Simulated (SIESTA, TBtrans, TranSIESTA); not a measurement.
# 3 layers of NaCl(001) between Na(100) leads: electron transport, part 3 of 5

How does 3 layers of NaCl(001) between Na(100) leads carry current as the voltage rises? The current runs along the third cell vector; the first and last atoms are layers of the leads.

SIESTA 5.4.2, TranSIESTA 5.4.2 and TBtrans 5.4.2; LDA, numerical atomic orbitals (SZP), PseudoDojo norm-conserving files converted to PSML; Green functions with half-infinite leads (the session's first sound run).

So far, transmission at the Fermi level: step 4 (transmission at zero bias) 0.0106. Also open channels of the lead: step 4 1.23.

### Step 5. The open system under bias, bias 0.2 V

This step: LDA, numerical atomic orbitals (SZP), PseudoDojo norm-conserving files converted to PSML; open system by non-equilibrium Green functions (TranSIESTA 5.4.2).

The lower lead's level is set to +0.1 eV and the upper one's to -0.1 eV. The run starts from the density of the voltage before, since a large jump in bias often fails to converge.

File DEV.fdf:

```
SystemLabel DEV
NumberOfAtoms 19
NumberOfSpecies 2
%block ChemicalSpeciesLabel
  1 11 Na
  2 17 Cl
%endblock ChemicalSpeciesLabel
LatticeConstant 1.0 Ang
%block LatticeVectors
  4.200000 0.000000 0.000000
  0.000000 4.200000 0.000000
  0.000000 0.000000 36.300000
%endblock LatticeVectors
AtomicCoordinatesFormat Ang
%block AtomicCoordinatesAndAtomicSpecies
  0.000000 0.000000 1.050000 1
  2.100000 2.100000 3.150000 1
  0.000000 0.000000 5.250000 1
  2.100000 2.100000 7.350000 1
  0.000000 0.000000 9.450000 1
  2.100000 2.100000 11.550000 1
  2.100000 2.100000 14.350000 2
  0.000000 0.000000 14.350000 1
  0.000000 0.000000 17.100000 2
  2.100000 2.100000 17.100000 1
  2.100000 2.100000 19.850000 2
  0.000000 0.000000 19.850000 1
  2.100000 2.100000 22.650000 1
  0.000000 0.000000 24.750000 1
  2.100000 2.100000 26.850000 1
  0.000000 0.000000 28.950000 1
  2.100000 2.100000 31.050000 1
  0.000000 0.000000 33.150000 1
  2.100000 2.100000 35.250000 1
%endblock AtomicCoordinatesAndAtomicSpecies
XC.Functional LDA
XC.Authors PW92
PAO.BasisSize SZP
PAO.EnergyShift 0.01 Ry
PAO.SplitNorm 0.15
Mesh.Cutoff 300 Ry
ElectronicTemperature 300 K
Spin non-polarized
MaxSCFIterations 120
SCF.MustConverge true
SCF.DM.Tolerance 0.002
SCF.H.Tolerance 0.03 eV
TS.SCF.DM.Tolerance 0.0001
TS.SCF.H.Tolerance 3.675e-04 Ry
SCF.Mixer.Method Pulay
SCF.Mixer.Weight 0.05
SCF.Mixer.History 4
WriteMullikenPop 1
%block kgrid.MonkhorstPack
  6 0 0 0.0
  0 6 0 0.0
  0 0 2 0.0
%endblock kgrid.MonkhorstPack
%block TS.Elecs
  Left
  Right
%endblock TS.Elecs
%block TS.Elec.Left
  HS ELEC.TSHS
  DM-init bulk
  chemical-potential Left
  semi-inf-direction -A3
  electrode-position 1
  bulk true
  Eta 0.0001 eV
  Out-of-core true
  tbt.Out-of-core false
%endblock TS.Elec.Left
%block TS.Elec.Right
  HS ELEC.TSHS
  DM-init bulk
  chemical-potential Right
  semi-inf-direction +A3
  electrode-position end -1
  bulk true
  Eta 0.0001 eV
  Out-of-core true
  tbt.Out-of-core false
%endblock TS.Elec.Right
%block TS.ChemPots
  Left
  Right
%endblock TS.ChemPots
%block TS.ChemPot.Left
  mu V/2
  contour.eq
    begin
      C-Left
      T-Left
    end
%endblock TS.ChemPot.Left
%block TS.Contour.C-Left
  part circle
  from -80.0 eV + V/2 to -10 kT + V/2
  points 40
  method g-legendre
%endblock TS.Contour.C-Left
%block TS.Contour.T-Left
  part tail
  from prev to inf
  points 10
  method g-fermi
%endblock TS.Contour.T-Left
%block TS.ChemPot.Right
  mu -V/2
  contour.eq
    begin
      C-Right
      T-Right
    end
%endblock TS.ChemPot.Right
%block TS.Contour.C-Right
  part circle
  from -80.0 eV - V/2 to -10 kT - V/2
  points 40
  method g-legendre
%endblock TS.Contour.C-Right
%block TS.Contour.T-Right
  part tail
  from prev to inf
  points 10
  method g-fermi
%endblock TS.Contour.T-Right
TS.Elecs.Neglect.Principal true
TS.Contours.Eq.Pole 2.5 eV
%block TS.Contours.nEq
  neq
%endblock TS.Contours.nEq
%block TS.Contour.nEq.neq
  part line
  from -|V|/2 - 5 kT to |V|/2 + 5 kT
  delta 0.02 eV
  method mid-rule
%endblock TS.Contour.nEq.neq
Diag.ParallelOverK true
SaveElectrostaticPotential true
DM.UseSaveDM true
SolutionMethod transiesta
TS.Voltage 0.2 eV
TS.SCF.dQ.Converge false
TS.Contours.nEq.Eta 0.005 eV
```

Launch:

```sh
$ OMP_NUM_THREADS=1 mpirun -n 4 siesta DEV.fdf > main.scf0.2.out
```

What it wrote:

```text
[set-up: chosen lines alone; mixer, timer, moment and ruler lines and repeats of a warning are left out throughout]
                           *  WELCOME TO SIESTA  *
reinit: Reading from file DEV.fdf
reinit: System Label: DEV
Semicore shell(s) with  8 electrons included in the valence for Na
# WARNING: This information might be incomplete!
siesta: System type = bulk
initatomlists: Number of atoms, orbitals, and projectors:     19   155   182
redata: Spin configuration                          = none
redata: Mesh Cutoff                                 =   300.0000 Ry
redata: Max. number of SCF Iter                     =      120
Total number of electrons:   165.000000
siesta: k-grid: Number of k-points = 46
Electrode: Left has very few k-points in the semi-infinite direction, at least 20 is recommended.
ts: Voltage                                         =    0.2000 Volts
ts: Electronic temperature                          =  300.000000 K
ts: Solution method                                 =    BTD
ts:           >> Electrodes <<
ts: >> Left
ts:   Semi-infinite direction for electrode         = negative wrt. E3
ts:   Chemical shift                                =    0.100000 eV
ts:   Electronic temperature                        =  300.000000 K
ts:   Bulk H, S in electrode region                 =    T
ts: >> Right
ts:   Semi-infinite direction for electrode         = positive wrt. E3
ts:   Chemical shift                                =   -0.100000 eV
ts:   Electronic temperature                        =  300.000000 K
ts:   Bulk H, S in electrode region                 =    T
ts:            >> Residual contour <<
ts:    Number of poles                              =   16
ts:    Number of poles                              =   16
ts:          >> Equilibrium contour <<
ts:         >> non-Equilibrium contour <<
 Left principal cell is perfect!
 Right principal cell is perfect!
Attempting to read DM, EDM from TSDE file... Succeeded...
                     *  WELCOME TO TRANSIESTA  *
InitMesh: MESH = 48 x 48 x 384 = 884736
InitMesh: Mesh cutoff (required, used) =   300.000   309.280 Ry
[...]
transiesta: Charge distribution, target =    165.00000
Total charge                  [Q]  :    164.99646
Device                        [D]  :     92.80537
Left                          [E1] :    35.81316
Left                 / device [C1] :     0.18346
Right                         [E2] :    35.81316
Right                / device [C2] :     0.19447
Other                         [O]  :      0.18684
Excess charge                [dQ]  : -3.54442E-03
ts-q:         D        E1        C1        E2        C2         dQ
ts-q:    92.774    35.813     0.272    35.813     0.046 -0.943E-01
[...]
iscf     Eharris(eV)        E_KS(eV)     FreeEng(eV)     dDmax    Ef(eV) dHmax(eV)
ts-scf:    1   -23992.521174   -23997.140194   -23997.140194  0.025836 -3.431034  9.726445
ts-q:   149.787    35.813  -114.298    35.813     0.458 -0.572E+02
ts-scf:    2   117677.410939    21079.994034    21079.994034 21.973640 -3.431034**********
ts-q:    93.368    35.813     0.403    35.813     0.382  0.966E+00
ts-scf:    3   -24010.024127   -24004.055013   -24004.055013 21.927854 -3.431034  8.523946
ts-q:    93.054    35.813     0.356    35.813     0.245  0.467E+00
ts-scf:    4   -23998.445672   -24001.520657   -24001.520657  0.056244 -3.431034  8.813151
ts-q:    92.979    35.813     0.346    35.813     0.171  0.309E+00
ts-scf:    5   -23998.567472   -24000.083316   -24000.083316  0.016483 -3.431034  9.598369
ts-q:    93.009    35.813     0.355    35.813     0.206  0.385E+00
ts-scf:    6   -24001.237065   -24000.688036   -24000.688036  0.006606 -3.431034  9.521160
ts-q:   132.747    35.813    -1.413    35.813   -80.677 -0.425E+02
ts-scf:    7    43129.186315    -2616.877488    -2616.877488 15.785930 -3.431034**********
ts-q:   167.381    35.813    -0.109    35.813  -149.837 -0.758E+02
ts-scf:    8   122342.681194    49641.701005    49641.701005 13.549396 -3.431034**********
ts-q:    93.224    35.813     0.389    35.813     0.358  0.783E+00
ts-scf:    9   -24453.644808   -24003.554608   -24003.554608 29.310141 -3.431034  8.018587
ts-q:   170.546    35.813    -0.407    35.813  -156.644 -0.797E+02
ts-scf:   10   229709.255490    56672.775000    56672.775000 31.327394 -3.431034**********
ts-q:    93.162    35.813     0.361    35.813     0.340  0.676E+00
ts-scf:   11   -24390.277688   -24003.743329   -24003.743329 31.339174 -3.431034  6.020099
[... cut ...]
[...]
ts-q:    92.884    35.813     0.121    35.813     0.139 -0.421E-01
[... further lines left out ...]
ts-q:    92.805    35.813     0.184    35.813     0.194 -0.358E-02
ts-scf:   49   -23999.674931   -23999.676255   -23999.676255  0.000111 -3.431034  0.013967
ts-q:    92.806    35.813     0.184    35.813     0.194 -0.381E-02
ts-scf:   50   -23999.670088   -23999.673214   -23999.673214  0.000076 -3.431034  0.016474
ts-q:    92.806    35.813     0.184    35.813     0.194 -0.332E-02
ts-scf:   51   -23999.679145   -23999.676130   -23999.676130  0.000062 -3.431034  0.012006
ts-q:    92.806    35.813     0.184    35.813     0.194 -0.350E-02
ts-scf:   52   -23999.667159   -23999.671662   -23999.671662  0.000093 -3.431034  0.010759
ts-q:    92.806    35.813     0.184    35.813     0.194 -0.371E-02
ts-scf:   53   -23999.658701   -23999.665204   -23999.665204  0.000210 -3.431034  0.010834
ts-q:    92.806    35.813     0.184    35.813     0.194 -0.368E-02
ts-scf:   54   -23999.662873   -23999.664032   -23999.664032  0.000055 -3.431034  0.007728
ts-q:    92.806    35.813     0.184    35.813     0.194 -0.355E-02
ts-scf:   55   -23999.670541   -23999.667276   -23999.667276  0.000072 -3.431034  0.009332
ts-q:    92.806    35.813     0.184    35.813     0.194 -0.365E-02
ts-scf:   56   -23999.665173   -23999.666233   -23999.666233  0.000042 -3.431034  0.008626
ts-q:    92.806    35.813     0.184    35.813     0.194 -0.361E-02
ts-scf:   57   -23999.667698   -23999.666960   -23999.666960  0.000084 -3.431034  0.007620
ts-q:    92.806    35.813     0.184    35.813     0.195 -0.306E-02
ts-scf:   58   -23999.679625   -23999.673226   -23999.673226  0.000345 -3.431034  0.009972
ts-q:    92.806    35.813     0.184    35.813     0.194 -0.350E-02
ts-scf:   59   -23999.663299   -23999.668321   -23999.668321  0.000269 -3.431034  0.006104
ts-q:    92.805    35.813     0.184    35.813     0.194 -0.371E-02
ts-scf:   60   -23999.666477   -23999.667417   -23999.667417  0.000029 -3.431034  0.004992
SCF Convergence by DM+H criterion
max |DM_out - DM_in|         :     0.0000290893
max |H_out - H_in|      (eV) :     0.0049915217
     Q(TS) - Q(dev)          :    -0.0037123750
SCF cycle converged after 60 iterations
[...]
siesta: E_KS(eV) =           -21196.0096
[...]
Max    0.084732    constrained
[...]
Max    0.084732    constrained
[...]
transiesta: Charge distribution, target =    165.00000
Total charge                  [Q]  :    164.99629
Device                        [D]  :     92.80546
Left                          [E1] :    35.81316
Left                 / device [C1] :     0.18354
Right                         [E2] :    35.81316
Right                / device [C2] :     0.19413
Other                         [O]  :      0.18684
Excess charge                [dQ]  : -3.71238E-03
[...]
siesta: Final energy (eV):
siesta:  Band Struct. =   -4862.711328
siesta:       Kinetic =   12527.682084
siesta:       Hartree =   10029.736985
siesta:         Edftu =       0.000000
siesta:       Eso     =       0.000000
siesta:    Ext. field =       0.000000
siesta:         Exch. =   -2962.880627
siesta:         Corr. =    -299.052234
siesta:     Bulk bias =       0.000000
siesta:   Exch.-corr. =   -3261.932860
siesta:  Ion-electron =  -33319.546994
siesta:       Ion-ion =   -7171.948795
siesta:       Ekinion =       0.000000
siesta: D3 dispersion =       0.000000
siesta:         Total =  -21196.009580
ts:         E-dN  =      -1.067354
ts:     Band Stru =   -2566.422755
ts:       Kinetic =    6492.327505
ts:      Ion-elec =  -30087.850252
ts:         Total =  -23999.667417
siesta:         Fermi =      -3.431034
siesta: Atomic forces (eV/Ang):
siesta:      1    0.000000   -0.000000   -0.009877
siesta:      2   -0.000002    0.000004   -0.025178
siesta:      3    0.000022   -0.000032    0.007512
siesta:      4    0.000003   -0.000044   -0.014405
siesta:      5    0.000007    0.000026    0.064392
siesta:      6   -0.000011    0.000020    0.058894
siesta:      7    0.000002    0.000005    0.078278
siesta:      8    0.000006   -0.000016    0.046582
siesta:      9    0.000001   -0.000004    0.030634
siesta:     10   -0.000001   -0.000000   -0.023482
siesta:     11    0.000028   -0.000020   -0.020689
siesta:     12   -0.000020    0.000024   -0.084732
siesta:     13   -0.000015   -0.000001   -0.070242
siesta:     14    0.000028   -0.000020   -0.027802
siesta:     15   -0.000013    0.000006   -0.010274
siesta:     16   -0.000019    0.000024    0.020832
siesta:     17   -0.000020    0.000029    0.009517
siesta:     18    0.000001   -0.000002   -0.006048
siesta:     19   -0.000000   -0.000000   -0.007647
siesta: ----------------------------------------
siesta:    Tot    0.000000   -0.000000    0.016265
[...]
WARNING: BASIS_ENTHALPY and BASIS_HARRIS_ENTHALPY files are deprecated. They will be removed in future releases.
[...]
Mulliken Atomic Populations:
Atom #   charge [q] valence [e]  Species
     1     0.000000    9.000000  Na
     2     0.000210    8.999790  Na
     3    -0.001056    9.001056  Na
     4     0.002495    8.997505  Na
     5     0.009514    8.990486  Na
     6    -0.024252    9.024252  Na
     7    -0.109314    7.109314  Cl
     8     0.129701    8.870299  Na
     9    -0.122014    7.122014  Cl
    10     0.108267    8.891733  Na
    11    -0.109680    7.109680  Cl
    12     0.131897    8.868103  Na
    13    -0.022860    9.022860  Na
    14     0.002410    8.997590  Na
    15     0.012039    8.987961  Na
    16    -0.004715    9.004715  Na
    17     0.001252    8.998748  Na
    18    -0.000181    9.000181  Na
    19    -0.000000    9.000000  Na
--------------------
 Total     0.003712
[...]
Job completed
Job completed
```

The job ended after 1.9 min (4 MPI ranks of Arm Neoverse V1, shared host; peak memory 0.94 GiB).

This step gave:

| Property | Result |
| --- | --- |
| excess charge of the open region | -0.00371 e |

Electrostatic, planar mean. The potential energy less that at 0 V, bias 0.2 V by z:

z (Å), potential energy less that at 0 V, bias 0.2 V (eV) and a bar from the least value:
```
        0      0.100 ##############################
        1      0.100 ##############################
        2      0.100 ##############################
        3      0.100 ##############################
        4      0.100 ##############################
        5      0.100 ##############################
        6      0.100 ##############################
        7      0.099 ##############################
        8      0.100 ##############################
        9      0.099 ##############################
       10      0.098 #############################
       11      0.101 ##############################
       12      0.102 ##############################
       13      0.090 ############################
       14      0.072 ##########################
       15      0.055 #######################
       16      0.026 ###################
       17      0.003 ################
       18     -0.018 ############
       19     -0.047 ########
       20     -0.067 #####
       21     -0.084 ###
       22     -0.100 
       23     -0.102 
       24     -0.099 #
       25     -0.101 
       26     -0.102 
       27     -0.101 
       28     -0.101 
       29     -0.102 
       30     -0.103 
       31     -0.103 
       32     -0.102 
       33     -0.102 
       34     -0.101 
       35     -0.101 
       36     -0.101
```

The open region is not held to a fixed charge; it ends 0.0037 electron under neutrality, which is small. Between means over 1.5 Å inside either lead (below z = 11.6 and above 24.8 Å) the potential energy changes by 101 % of the bias.

### Step 6. Transmission and current under bias, bias 0.2 V

This step: LDA, numerical atomic orbitals (SZP), PseudoDojo norm-conserving files converted to PSML; open system by non-equilibrium Green functions (TBtrans 5.4.2).

The transmission is formed anew from the Hamiltonian under bias, and the current is its integral weighted by the difference of the leads' Fermi functions.

File TBT.fdf:

```
TS.Voltage 0.2 eV
%block TBT.k
  12 0 0 0.0
  0 12 0 0.0
  0 0 1 0.0
%endblock TBT.k
%block TBT.Contour.line
  from -1.02 eV to 1.02 eV
  delta 0.04 eV
  method mid-rule
%endblock TBT.Contour.line
TBT.T.Bulk true
TBT.DOS.Gf true
TBT.T.Eig 0
TBT.Elecs.Eta 0.0001 eV
%include DEV.fdf
```

Launch:

```sh
$ OMP_NUM_THREADS=1 mpirun -n 4 tbtrans TBT.fdf > main.tbt0.2.out
```

What it wrote:

```text
[set-up: chosen lines alone; mixer, timer, moment and ruler lines and repeats of a warning are left out throughout]
                           *  WELCOME TO TBtrans  *
reinit: Reading from file TBT.fdf
reinit: System Label: DEV
tbt: Number of transport k-points = 74
tbt: Electronic temperature (reference)             =  300.0000 K
tbt: Voltage                                        =    0.2000 Volts
tbt:           >> Electrodes <<
tbt: >> Left
tbt:   Chemical shift                               =    0.100000 eV
tbt:   Electronic temperature                       =  300.000000 K
tbt:   Electrode self-energy imaginary Eta          =  0.1000E-03 eV
tbt: >> Right
tbt:   Chemical shift                               =   -0.100000 eV
tbt:   Electronic temperature                       =  300.000000 K
tbt:   Electrode self-energy imaginary Eta          =  0.1000E-03 eV
ts:              >> TBtrans contour <<
 Left principal cell is perfect!
 Right principal cell is perfect!
Region (11): [A]-device
  [ 5 -- 15 ]
  [ 1 -- 4 ]
  [ 5 -- 8 ]
  [ 16 -- 19 ]
  [ 12 -- 15 ]
Region (3): [TRI] device region
tbt: [memory] sum of electrode and sparse: 1.266 MB
tbt: Estimated file size of DEV.TBT.nc: 2.280 MB
[...]
Currents (ensure entire Fermi function window):
Left -> Right, V [V] / I [A]: 0.200000     V / 0.838135E-07 A
Left -> Right, V [V] / P [W]: 0.200000     V / -.729903E-08 W
```

The job ended after 6.5 s (4 MPI ranks; peak memory 0.17 GiB).

This step gave:

- transmission at the Fermi level: 0.01065
- current: 1.68e-7 A, both spins

One spin; bias 0.2 V. Table of transmission by energy, zero at the mean Fermi level:

```tsv
energy (eV)	transmission
-1.000	0.00137
-0.920	0.00158
-0.880	0.00170
-0.800	0.00196
-0.720	0.00228
-0.640	0.00267
-0.600	0.00289
-0.520	0.00339
-0.440	0.00400
-0.360	0.00474
-0.320	0.00516
-0.240	0.00615
-0.160	0.00736
-0.120	0.00806
-0.040	0.00970
0.000	0.0106
0.040	0.0117
0.120	0.0141
0.160	0.0155
0.240	0.0187
0.320	0.0226
0.360	0.0248
0.440	0.0297
0.520	0.0354
0.600	0.0419
0.640	0.0454
0.720	0.0529
0.800	0.0612
0.880	0.0700
0.920	0.0747
1.000	0.0844
```

The current is 0.168 μA for both spins, so I/V is 0.0108 G0. TBtrans prints one spin, half of that. By hand: Landauer's sum over the window from -0.1 to 0.1 eV: T at five even points is 0.00845, 0.00948, 0.0106, 0.0120, 0.0135, Simpson's rule gives a mean of 0.0108, and I ≈ 77.48 µS × 0.0108 × 0.2 V = 0.167 μA, with sharp Fermi edges.

### Step 7. Self-consistent junction under bias, bias 0.4 V

This step: LDA, numerical atomic orbitals (SZP), PseudoDojo norm-conserving files converted to PSML; open system by non-equilibrium Green functions (TranSIESTA 5.4.2).

The bias moves on to 0.4 V from the last converged density.

Changes to DEV.fdf since step 5:

```diff
@@ -143,3 +143,3 @@
 SolutionMethod transiesta
-TS.Voltage 0.2 eV
+TS.Voltage 0.4 eV
 TS.SCF.dQ.Converge false
```

Launch:

```sh
$ OMP_NUM_THREADS=1 mpirun -n 4 siesta DEV.fdf > main.scf0.4.out
```

What it wrote:

```text
[...]
initatomlists: Number of atoms, orbitals, and projectors:     19   155   182
siesta: k-grid: Number of k-points = 46
ts: Voltage                                         =    0.4000 Volts
Attempting to read DM, EDM from TSDE file... Succeeded...
InitMesh: MESH = 48 x 48 x 384 = 884736
[...]
iscf     Eharris(eV)        E_KS(eV)     FreeEng(eV)     dDmax    Ef(eV) dHmax(eV)
[...]
ts-scf:   44   -23999.662650   -23999.671256   -23999.671256  0.000346 -3.431034  0.006954
ts-q:    92.805    35.813     0.184    35.813     0.195 -0.289E-02
[...]
ts-scf:   46   -23999.668325   -23999.672774   -23999.672774  0.000104 -3.431034  0.004877
ts-q:    92.805    35.813     0.184    35.813     0.195 -0.304E-02
ts-scf:   47   -23999.678134   -23999.675417   -23999.675417  0.000056 -3.431034  0.004284
[...]
SCF Convergence by DM+H criterion
max |DM_out - DM_in|         :     0.0000558855
max |H_out - H_in|      (eV) :     0.0042838742
     Q(TS) - Q(dev)          :    -0.0030417372
SCF cycle converged after 47 iterations
Total charge                  [Q]  :    164.99696
Excess charge                [dQ]  : -3.04174E-03
siesta:         Total =  -21196.017579
siesta:         Fermi =      -3.431034
Job completed
```

Wall time 96 s (4 MPI ranks); peak memory 0.95 GiB.

Electrostatic, planar mean. Table of potential energy less that at 0 V, bias 0.4 V by z:

```tsv
z (Å)	potential energy less that at 0 V, bias 0.4 V (eV)
0	0.200
1	0.200
2	0.201
3	0.201
4	0.202
5	0.202
6	0.203
7	0.204
8	0.203
9	0.200
10	0.197
11	0.203
12	0.205
13	0.180
14	0.143
15	0.108
16	0.0506
17	0.00426
18	-0.0379
19	-0.0972
20	-0.136
21	-0.170
22	-0.203
23	-0.206
24	-0.199
25	-0.200
26	-0.201
27	-0.200
28	-0.199
29	-0.200
30	-0.200
31	-0.201
32	-0.201
33	-0.201
34	-0.201
35	-0.201
36	-0.201
```

The open region is not held to a fixed charge; it ends 0.0030 electron under neutrality, which is small. Between means over 1.5 Å inside either lead (below z = 11.6 and above 24.8 Å) the potential energy changes by 101 % of the bias.

(Continued in part 4 of 5.)

[Logs are printed without paths, hosts, clocks, repeated set-up lines and the standing remarks that a program may print on its own settings, such as how far it seeks lower states.]

[Hosts, paths, dates, database ids (printed as entryN), source tags and the programs' standing remarks are cut or masked in the printed files.]

[The hand estimate by Mott's formula is printed only where it lies within 25 % of the full integral.]
